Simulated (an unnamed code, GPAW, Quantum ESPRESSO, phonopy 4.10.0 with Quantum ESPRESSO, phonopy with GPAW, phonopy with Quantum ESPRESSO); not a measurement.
**BaSnSe3 (Pm-3m): zone-centre modes from displaced atoms**

Aim: the zone-centre modes of BaSnSe3 (Pm-3m) from the forces on displaced atoms, in more than one program.

Method: DFT PBEsol, plane waves, GBRV ultrasoft pseudopotentials (first level), in Quantum ESPRESSO 7.5.

The structure was built from a prototype and need not be the compound's stable phase.

### Step 1. The starting structure

Symmetry: Pm-3m, No. 221, cubic system. Conventional cell: a = 5.645 Å, b = 5.645 Å, c = 5.645 Å, α = 90.00°, β = 90.00°, γ = 90.00°. Ba has 12 Se at 3.99 Å nearest. Nearest to Sn lie 6 Se at 2.82 Å. Nearest to Se lie 2 Sn at 2.82 Å and 4 Ba at 3.99 Å. Farther neighbours and most contacts between anions are not listed.

### Step 2. A probe with smearing

A cheap run with smearing and empty bands tells whether the crystal has a gap, which sets the smearing width and the k meshes later on.

This step: DFT PBEsol, scalar-relativistic, plane waves, PAW; PAW set soft_1 (unnamed code).

Contents of input.yaml:

```yaml
crystal:
  lattice:
    - [5.6454, 0.0, 0.0]
    - [0.0, 5.6454, 0.0]
    - [0.0, 0.0, 5.6454]
  atoms:
    - { symbol: Ba, position: [0.0, 0.0, 0.0] }
    - { symbol: Sn, position: [0.5, 0.5, 0.5] }
    - { symbol: Se, position: [0.5, 0.5, 0.0] }
    - { symbol: Se, position: [0.5, 0.0, 0.5] }
    - { symbol: Se, position: [0.0, 0.5, 0.5] }
kpoints:
  mp_grid: { grid: [4, 4, 4] }
hamiltonian:
  xc: pbesol
  pseudopotentials: { kind: paw, paw: { folder: soft_1 }, xc_functional: pbe }
scf:
  occupations: { method: gaussian, width: 0.1 }
output:
  forces: true
  stress: true
  eigenvalues: true
```

Command:

```bash
$ dft run input.yaml --threads 4 --pin off --max-ram 9216MiB --backend cpu --events-out ev --progress --plain --runs-dir out
```

Numbers of over 12 decimals in the logs are rounded to 6 here.

Log:

```text
Engine: dft, aarch64-unknown-linux-gnu
Pseudopotentials: kind: paw
Pseudopotential: Ba, paw, valence charge 10, recommended cutoff 420 eV (normal), soft_1/Ba.paw
Pseudopotential: Sn, paw, valence charge 14, recommended cutoff 420 eV (normal), soft_1/Sn.paw
Pseudopotential: Se, paw, valence charge 16, recommended cutoff 420 eV (normal), soft_1/Se.paw
Functional definition: PBEsol
  exchange = pbesol_x
  correlation = pbesol_c
Crystal: 5 atoms, lattice volume = 179.922 Å³
Basis set: ecut = 420 eV, 3431 PW (Γ), exchange–correlation on 80×80×80 points (8 copies of the dense FFT grid, shifted against one another)
Bands: 44, of which v1, the nominal top of the filled ones, is band 36 counted from 1 (35 counted from 0)
Symmetry: 48 space group operations
Space group: Pm-3m (ITA 221), of the structure as read, at distance tolerance 5.6e-5 Å
k-points: 10 of 64
[...]
--- Forces (eV/Å), atoms counted from 1 ---
  atom   1  Ba    -0.00000000    -0.00000000    -0.00000000
  atom   2  Sn     0.00000000     0.00000000    -0.00000000
  atom   3  Se    -0.00000000     0.00000000     0.00000000
  atom   4  Se    -0.00000000    -0.00000000     0.00000000
  atom   5  Se     0.00000000     0.00000000     0.00000000
  max |Σ_I F_I| component: 7.56e-30 eV/Å
--- Stress (GPa, compression-positive) ---
       -6.026112      -0.000000       0.000000
       -0.000000      -6.026112       0.000000
        0.000000       0.000000      -6.026112
  P = ⅓ Tr σ = -6.0261 GPa (-60.261 kbar)
--- Band table (eV; the first three rows and the last of 10) ---
  k-point 0: bands = [... 32 lower, 4.7123, 4.7123, 4.9230, 4.9230, 4.9230, 7.6714, 8.0466, 8.0466, ... 3 higher]
  k-point 1: bands = [... 32 lower, 4.5047, 4.5047, 4.7877, 4.7877, 4.8892, 8.4405, 8.5658, 8.6899, ... 3 higher]
  k-point 2: bands = [... 32 lower, 4.2931, 4.2931, 4.6807, 4.6807, 6.1018, 8.1783, 8.9340, 9.3159, ... 3 higher]
  k-point 9: bands = [... 32 lower, 4.6927, 5.5917, 5.5917, 5.5917, 7.2939, 7.2939, 7.2939, 8.4540, ... 3 higher]
[key lines of the parts left out:]
SCF converged after 9 iterations
Free energy (F): -28088.832839 eV
Fermi energy:    5.173752 eV
```

It took 2.1 s on 4 threads of Arm Neoverse V1, shared host; peak memory 0.54 GiB; 7.5 s of CPU time.

Numbers from this step:

```
pressure          : -6.026 GPa
volume per atom   : 35.98 Å³
gap on the k-mesh : 0 eV
```

No gap opens on this mesh, so smearing is kept; the start stands at -6.0 GPa.

### Step 3. The level's own cell, Quantum ESPRESSO PBEsol

A level has its own equilibrium cell, which is sought here; levels that aren't relaxed below take the first one's cell. Plane waves with GBRV ultrasoft potentials: the basis doesn't move with the atoms and converges with the cutoff.

This step: DFT PBEsol, plane waves, GBRV ultrasoft pseudopotentials (Quantum ESPRESSO 7.5).

Contents of relax.py:

```python
import os
import numpy as np
from ase.io import read, write
from ase.calculators.espresso import Espresso, EspressoProfile
from ase.constraints import FixSymmetry
from ase.optimize import BFGS
from ase.filters import FrechetCellFilter

def calculator(label):
    return Espresso(profile=EspressoProfile(command='mpirun -n 4 pw.x -nk 4', pseudo_dir=os.path.abspath('pseudo')), directory=label,
                    pseudopotentials={'Ba': 'Ba.upf', 'Sn': 'Sn.upf', 'Se': 'Se.upf'}, kpts=(6, 6, 6),
                    input_data=dict(ecutwfc=54.0, ecutrho=324.0, occupations='smearing', smearing='fd', degauss=0.00735, conv_thr=1e-10,
                                    mixing_beta=0.7, electron_maxstep=200, tprnfor=True, tstress=True, disk_io='none'))

atoms = read('POSCAR')
atoms.set_constraint(FixSymmetry(atoms, symprec=1e-3))
atoms.calc = calculator('relax')
opt = BFGS(FrechetCellFilter(atoms), trajectory='relax.traj')
if not opt.run(fmax=0.002, steps=80):
    raise RuntimeError('relaxation not converged')
print('cell', atoms.cell.cellpar().round(4), 'volume per atom', round(atoms.get_volume() / len(atoms), 4))
```

Contents of POSCAR:

```
Ba Sn Se
 1.0000000000000000
     5.6454000000000004    0.0000000000000000    0.0000000000000000
     0.0000000000000000    5.6454000000000004    0.0000000000000000
     0.0000000000000000    0.0000000000000000    5.6454000000000004
 Ba  Sn  Se 
   1   1   3
Direct
  0.0000000000000000  0.0000000000000000  0.0000000000000000
  0.5000000000000000  0.5000000000000000  0.5000000000000000
  0.5000000000000000  0.5000000000000000  0.0000000000000000
  0.5000000000000000  0.0000000000000000  0.5000000000000000
  0.0000000000000000  0.5000000000000000  0.5000000000000000
```

Command:

```bash
$ python relax.py
```

Log:

```text
[clock times left out]
Step          Energy          fmax
BFGS:    0    -4888.044776        1.429051
BFGS:    1    -4888.127259        1.366973
BFGS:    2    -4888.704826        0.619832
BFGS:    3    -4888.785826        0.225430
BFGS:    4    -4888.806266        0.023303
BFGS:    5    -4888.805750        0.000027
cell [ 5.2677  5.2677  5.2677 90.     90.     90.    ] volume per atom 29.2344
```

Step by step:

| step | energy less that of the first step (eV) | volume (Å³) |
| --- | --- | --- |
| 1 | 0.0000 | 179.92 |
| 2 | -0.0825 | 177.73 |
| 3 | -0.6601 | 157.63 |
| 4 | -0.7411 | 142.70 |
| 5 | -0.7615 | 146.54 |
| 6 | -0.7610 | 146.17 |

| conventional cell, symmetrised | before | after | change |
| --- | --- | --- | --- |
| a (Å) | 5.645 | 5.268 | -6.7 % |
| b (Å) | 5.645 | 5.268 | -6.7 % |
| c (Å) | 5.645 | 5.268 | -6.7 % |
| volume (Å³/atom) | 35.98 | 29.23 | -18.8 % |

Final coordinates:

```cif
data_structure
_symmetry_space_group_name_H-M 'P 1'
_symmetry_Int_Tables_number 1
_cell_length_a 5.2677
_cell_length_b 5.2677
_cell_length_c 5.2677
_cell_angle_alpha 90.000
_cell_angle_beta 90.000
_cell_angle_gamma 90.000
_cell_volume 146.17
loop_
_atom_site_label
_atom_site_type_symbol
_atom_site_fract_x
_atom_site_fract_y
_atom_site_fract_z
_atom_site_occupancy
Ba1 Ba 0.00000 0.00000 0.00000 1
Sn2 Sn 0.50000 0.50000 0.50000 1
Se3 Se 0.50000 0.50000 0.00000 1
Se4 Se 0.50000 0.00000 0.50000 1
Se5 Se 0.00000 0.50000 0.50000 1
```

Numbers from this step:

```yaml
volume_per_atom: 29.23 Å³
```

The cutoff is raised for this step, since the stress converges more slowly than the forces and a low one would shrink the cell.

### Step 4. Displaced cells, Quantum ESPRESSO PBEsol (own cell)

At the zone centre all cells move alike, so single atoms of the unit cell are moved, by 0.02 Å along the few directions that symmetry leaves unlike.

Contents of forces.py:

```python
import os
import numpy as np
from ase.io import read, write
from ase.calculators.espresso import Espresso, EspressoProfile
from glob import glob

def calculator(label):
    return Espresso(profile=EspressoProfile(command='mpirun -n 4 pw.x -nk 4', pseudo_dir=os.path.abspath('pseudo')), directory=label,
                    pseudopotentials={'Ba': 'Ba.upf', 'Sn': 'Sn.upf', 'Se': 'Se.upf'}, kpts=(6, 6, 6),
                    input_data=dict(ecutwfc=40.0, ecutrho=240.0, occupations='smearing', smearing='fd', degauss=0.00735, conv_thr=1e-10,
                                    mixing_beta=0.7, electron_maxstep=200, tprnfor=True, tstress=False, disk_io='none'))

forces = []
for name in sorted(glob('POSCAR-*')):
    atoms = read(name, format='vasp')
    atoms.calc = calculator(name.replace('POSCAR', 'disp'))
    forces.append(atoms.get_forces())
    print(name, 'energy', round(atoms.get_potential_energy(), 6), 'eV  largest force', round(float(abs(forces[-1]).max()), 5), 'eV/A', flush=True)
np.save('forces.npy', np.array(forces))
```

Contents of POSCAR:

```
Ba Sn Se
 1.0000000000000000
     5.2677055000000008    0.0000000000000000    0.0000000000000000
     0.0000000000000000    5.2677055000000008    0.0000000000000000
     0.0000000000000000    0.0000000000000000    5.2677055000000008
 Ba  Sn  Se 
   1   1   3
Direct
  0.0000000000000000  0.0000000000000000  0.0000000000000000
  0.4999999999999999  0.4999999999999999  0.4999999999999999
  0.4999999999999999  0.4999999999999999  0.0000000000000000
  0.4999999999999999  0.0000000000000000  0.4999999999999999
  0.0000000000000000  0.4999999999999999  0.4999999999999999
```

Contents of displace.py:

```python
import phonopy
from phonopy.interface.calculator import read_crystal_structure, write_supercells_with_displacements

cell, info = read_crystal_structure('POSCAR', interface_mode='vasp')
ph = phonopy.Phonopy(cell, supercell_matrix=[1, 1, 1], primitive_matrix='P')
ph.generate_displacements(distance=0.02)
write_supercells_with_displacements('vasp', ph.supercell, ph.supercells_with_displacements)
ph.save('phonopy_disp.yaml')
print(len(ph.supercells_with_displacements), 'displaced supercells of', len(ph.supercell), 'atoms')
```

Command:

```bash
$ python displace.py
$ python forces.py
```

Log:

```text
POSCAR-001 energy -4888.674822 eV  largest force 0.00438 eV/A
POSCAR-002 energy -4888.673953 eV  largest force 0.13508 eV/A
POSCAR-003 energy -4888.674032 eV  largest force 0.12365 eV/A
```

The largest force components lie between 0.0044 and 0.14 eV/Å; forces this small want a tight SCF. The forces are taken at 40 Ry, well under the cutoff of the relaxation, so they carry a larger basis error.

### Step 5. From forces to phonons, Quantum ESPRESSO PBEsol (own cell)

Forces over shifts give the constants, symmetry fills in the rest, and the drift of the forces is removed so that the acoustic modes vanish at Γ.

Contents of phonons.py:

```python
import numpy as np
import phonopy

ph = phonopy.load('phonopy_disp.yaml', produce_fc=False, is_nac=False)
f = np.load('forces.npy')
ph.forces = f - f.mean(axis=1, keepdims=True)
ph.produce_force_constants()
ph.symmetrize_force_constants()
ph.run_qpoints([[0, 0, 0]])
print('THz', np.round(ph.qpoints.frequencies[0], 3))
ph.set_irreps([0, 0, 0], degeneracy_tolerance=0.05)
ph.show_irreps()
```

Command:

```bash
$ python phonons.py
```

Log:

```text
THz [-1.916 -1.916 -1.916 -1.433 -1.433 -1.433 -0.     0.     0.     0.728
  0.728  0.728  6.18   6.18   6.18 ]

-------------------------------
  Irreducible representations
-------------------------------
q-point: [0. 0. 0.]
Point group: m-3m
Point group at q-point: m-3m

Original rotation matrices:

     1         2         3         4         5         6
 --------  --------  --------  --------  --------  --------
  1  0  0  -1  0  0   0 -1  0   0  1  0  -1  0  0   1  0  0
  0  1  0   0 -1  0   1  0  0  -1  0  0   0 -1  0   0  1  0
  0  0  1   0  0 -1   0  0  1   0  0 -1   0  0  1   0  0 -1

     7         8         9        10        11        12
 --------  --------  --------  --------  --------  --------
  0  1  0   0 -1  0   1  0  0  -1  0  0   0 -1  0   0  1  0
 -1  0  0   1  0  0   0 -1  0   0  1  0  -1  0  0   1  0  0
  0  0  1   0  0 -1   0  0 -1   0  0  1   0  0 -1   0  0  1

    13        14        15        16        17        18
 --------  --------  --------  --------  --------  --------
 -1  0  0   1  0  0   0  1  0   0 -1  0   0  0  1   0  0 -1
  0  1  0   0 -1  0   1  0  0  -1  0  0   1  0  0  -1  0  0
  0  0 -1   0  0  1   0  0 -1   0  0  1   0  1  0   0 -1  0

    19        20        21        22        23        24
 --------  --------  --------  --------  --------  --------
  0  0  1   0  0 -1   0  0  1   0  0 -1   0  0  1   0  0 -1
  0 -1  0   0  1  0  -1  0  0   1  0  0   0  1  0   0 -1  0
  1  0  0  -1  0  0   0 -1  0   0  1  0  -1  0  0   1  0  0

    25        26        27        28        29        30
 --------  --------  --------  --------  --------  --------
  0  0 -1   0  0  1   0  0 -1   0  0  1   0  0 -1   0  0  1
  1  0  0  -1  0  0   0 -1  0   0  1  0  -1  0  0   1  0  0
  0 -1  0   0  1  0  -1  0  0   1  0  0   0  1  0   0 -1  0

    31        32        33        34        35        36
 --------  --------  --------  --------  --------  --------
  0  0 -1   0  0  1   0  1  0   0 -1  0   1  0  0  -1  0  0
[...]
37        38        39        40        41        42
 --------  --------  --------  --------  --------  --------
[...]
43        44        45        46        47        48
 --------  --------  --------  --------  --------  --------
[...]
Transformation matrix:

 1.000  0.000  0.000
 0.000  1.000  0.000
 0.000  0.000  1.000

Rotation matrices after transformation matrix:

     E         i        C4        S4       C4^2       sgh
 --------  --------  --------  --------  --------  --------
[...]
C4        S4       C4^2       sgh       C2        sgd
 --------  --------  --------  --------  --------  --------
[...]
C4^2       sgh       C2        sgd       C3        S6
 --------  --------  --------  --------  --------  --------
[...]
C2        sgd       C3        S6        C4        S4
 --------  --------  --------  --------  --------  --------
[...]
C3        S6        C2        sgd       C3        S6
 --------  --------  --------  --------  --------  --------
[...]
C4        S4        C3        S6        C4        S4
 --------  --------  --------  --------  --------  --------
[...]
0  1  0   0 -1  0   0  0  1   0  0 -1   0  0  1   0  0 -1
  1  0  0  -1  0  0   1  0  0  -1  0  0   0 -1  0   0  1  0

    C3        S6        C2        sgd       C3        S6
 --------  --------  --------  --------  --------  --------
  0 -1  0   0  1  0  -1  0  0   1  0  0   0 -1  0   0  1  0
  0  0  1   0  0 -1   0  0  1   0  0 -1   0  0 -1   0  0  1
 -1  0  0   1  0  0   0  1  0   0 -1  0   1  0  0  -1  0  0

    C2        sgd       C3        S6        C4        S4
 --------  --------  --------  --------  --------  --------
 -1  0  0   1  0  0   0  1  0   0 -1  0   1  0  0  -1  0  0
  0  0 -1   0  0  1   0  0 -1   0  0  1   0  0 -1   0  0  1
  0 -1  0   0  1  0  -1  0  0   1  0  0   0  1  0   0 -1  0

Character table:

  1 (  -1.916): T1u
    ( 3,   0.0) ( 3, 180.0) ( 1,   0.0) ( 1, 180.0) ( 1, 180.0) ( 1,   0.0)
    ( 1,   0.0) ( 1, 180.0) ( 1, 180.0) ( 1,   0.0) ( 1, 180.0) ( 1,   0.0)
    ( 1, 180.0) ( 1,   0.0) ( 1, 180.0) ( 1,   0.0) ( 0,   0.0) ( 0,   0.0)
    ( 1, 180.0) ( 1,   0.0) ( 0,   0.0) ( 0,   0.0) ( 1,   0.0) ( 1, 180.0)
    ( 0,   0.0) ( 0,   0.0) ( 1, 180.0) ( 1,   0.0) ( 0,   0.0) ( 0,   0.0)
    ( 1,   0.0) ( 1, 180.0) ( 0,   0.0) ( 0,   0.0) ( 1,   0.0) ( 1, 180.0)
    ( 0,   0.0) ( 0,   0.0) ( 1, 180.0) ( 1,   0.0) ( 0,   0.0) ( 0,   0.0)
    ( 1, 180.0) ( 1,   0.0) ( 0,   0.0) ( 0,   0.0) ( 1,   0.0) ( 1, 180.0)

  4 (  -1.433): T2u
    ( 3,   0.0) ( 3, 180.0) ( 1, 180.0) ( 1,   0.0) ( 1, 180.0) ( 1,   0.0)
    ( 1, 180.0) ( 1,   0.0) ( 1, 180.0) ( 1,   0.0) ( 1,   0.0) ( 1, 180.0)
    ( 1, 180.0) ( 1,   0.0) ( 1,   0.0) ( 1, 180.0) ( 0,   0.0) ( 0,   0.0)
    ( 1,   0.0) ( 1, 180.0) ( 0,   0.0) ( 0,   0.0) ( 1, 180.0) ( 1,   0.0)
    ( 0,   0.0) ( 0,   0.0) ( 1,   0.0) ( 1, 180.0) ( 0,   0.0) ( 0,   0.0)
    ( 1, 180.0) ( 1,   0.0) ( 0,   0.0) ( 0,   0.0) ( 1, 180.0) ( 1,   0.0)
    ( 0,   0.0) ( 0,   0.0) ( 1,   0.0) ( 1, 180.0) ( 0,   0.0) ( 0,   0.0)
    ( 1,   0.0) ( 1, 180.0) ( 0,   0.0) ( 0,   0.0) ( 1, 180.0) ( 1,   0.0)

  7 (  -0.000): T1u
[...]
10 (   0.728): T1u
[...]
13 (   6.180): T1u
    ( 3,   0.0) ( 3, 180.0) ( 1,   0.0) ( 1, 180.0) ( 1, 180.0) ( 1,   0.0)
    ( 1,   0.0) ( 1, 180.0) ( 1, 180.0) ( 1,   0.0) ( 1, 180.0) ( 1,   0.0)
    ( 1, 180.0) ( 1,   0.0) ( 1, 180.0) ( 1,   0.0) ( 0,   0.0) ( 0,   0.0)
    ( 1, 180.0) ( 1,   0.0) ( 0,   0.0) ( 0,   0.0) ( 1,   0.0) ( 1, 180.0)
    ( 0,   0.0) ( 0,   0.0) ( 1, 180.0) ( 1,   0.0) ( 0,   0.0) ( 0,   0.0)
    ( 1,   0.0) ( 1, 180.0) ( 0,   0.0) ( 0,   0.0) ( 1,   0.0) ( 1, 180.0)
    ( 0,   0.0) ( 0,   0.0) ( 1, 180.0) ( 1,   0.0) ( 0,   0.0) ( 0,   0.0)
    ( 1, 180.0) ( 1,   0.0) ( 0,   0.0) ( 0,   0.0) ( 1,   0.0) ( 1, 180.0)
```

Numbers from this step:

- highest optical zone-centre mode (no LO-TO term): 206.1 cm⁻¹
- lowest optical zone-centre mode: -63.92 cm⁻¹

No LO-TO term; unit eigenvectors of the mass-weighted matrix. The modes at Γ (shares of kinetic energy by element, %) (negative means imaginary):

| mode | frequency (cm⁻¹) | symmetry | Ba % | Sn % | Se % |
| --- | --- | --- | --- | --- | --- |
| 1 | -63.9 | T1u | 3 | 30 | 67 |
| 2 | -63.9 | T1u | 3 | 30 | 67 |
| 3 | -63.9 | T1u | 3 | 30 | 67 |
| 4 | -47.8 | T2u | 0 | 0 | 100 |
| 5 | -47.8 | T2u | 0 | 0 | 100 |
| 6 | -47.8 | T2u | 0 | 0 | 100 |
| 7 | 0.0 | T1u | 28 | 24 | 48 |
| 8 | 0.0 | T1u | 28 | 24 | 48 |
| 9 | 0.0 | T1u | 28 | 24 | 48 |
| 10 | 24.3 | T1u | 69 | 19 | 12 |
| 11 | 24.3 | T1u | 69 | 19 | 12 |
| 12 | 24.3 | T1u | 69 | 19 | 12 |
| 13 | 206.1 | T1u | 0 | 27 | 73 |
| 14 | 206.1 | T1u | 0 | 27 | 73 |
| 15 | 206.1 | T1u | 0 | 27 | 73 |

Displacements in mode 2 (-63.9 cm⁻¹), the largest set to 1:
```
Ba1  0.00  0.09 -0.25
Sn2  0.00  0.30 -0.80
Se3  0.00 -0.38 -0.37
Se4  0.00  0.14  1.00
Se5  0.00 -0.38  1.00
```

Displacements in mode 14 (206.1 cm⁻¹), the largest set to 1:
```
Ba1  0.00  0.00 -0.01
Sn2  0.00  0.25 -0.50
Se3  0.00  0.06  1.00
Se4  0.00 -0.50 -0.12
Se5  0.00  0.06 -0.12
```

The lowest optical mode at Γ is imaginary, 64i cm⁻¹.

### Step 6. Forces on displaced atoms, GPAW LDA dzp

Atomic orbitals (dzp) on a grid make a smaller and less complete basis than plane waves.

This step: DFT LDA, scalar-relativistic, numerical atomic orbitals (dzp), GPAW PAW setups (GPAW 26.7.0).

Contents of forces.py:

```python
import os
import numpy as np
from ase.io import read, write
from gpaw import GPAW, FermiDirac
from glob import glob
from ase.parallel import parprint, world

def calculator(label):
    return GPAW(mode='lcao', basis='dzp', h=0.14, xc='LDA', kpts={'size': (8, 8, 8), 'gamma': True},
                occupations=FermiDirac(0.1), convergence={'density': 1e-7}, maxiter=200, txt=label + '.txt')

forces = []
for name in sorted(glob('POSCAR-*')):
    atoms = read(name, format='vasp')
    atoms.calc = calculator(name.replace('POSCAR', 'disp'))
    forces.append(atoms.get_forces())
    parprint(name, 'energy', round(atoms.get_potential_energy(), 6), 'eV  largest force', round(float(abs(forces[-1]).max()), 5), 'eV/A', flush=True)
if world.rank == 0:
    np.save('forces.npy', np.array(forces))
```

POSCAR is that of step 4.

displace.py is that of step 4.

Command:

```bash
$ python displace.py
$ mpirun -n 4 gpaw python forces.py
```

Log:

```text
POSCAR-001 energy -22.794433 eV  largest force 0.00807 eV/A
POSCAR-002 energy -22.793753 eV  largest force 0.14121 eV/A
POSCAR-003 energy -22.793559 eV  largest force 0.1367 eV/A
```

Numbers from this step:

| Property | Result |
| --- | --- |
| net force left over, by displaced cell | 0.00117, 0.00995, 0.00299 eV/Å |

The largest force components lie between 0.0081 and 0.14 eV/Å. The forces don't sum to zero: up to 0.0100 eV/Å is left over, a ripple of the grid that the frequencies inherit.

[end of part 1 of 2]

[Host names and launcher messages were left out of these logs when they were recorded.]

[Logs are printed without paths, hosts, clocks, repeated set-up lines and the standing remarks that a program may print on its own settings, such as how far it seeks lower states.]

[Hosts, paths, dates, database ids (printed as entryN), source tags and the programs' standing remarks are cut or masked in the printed files.]
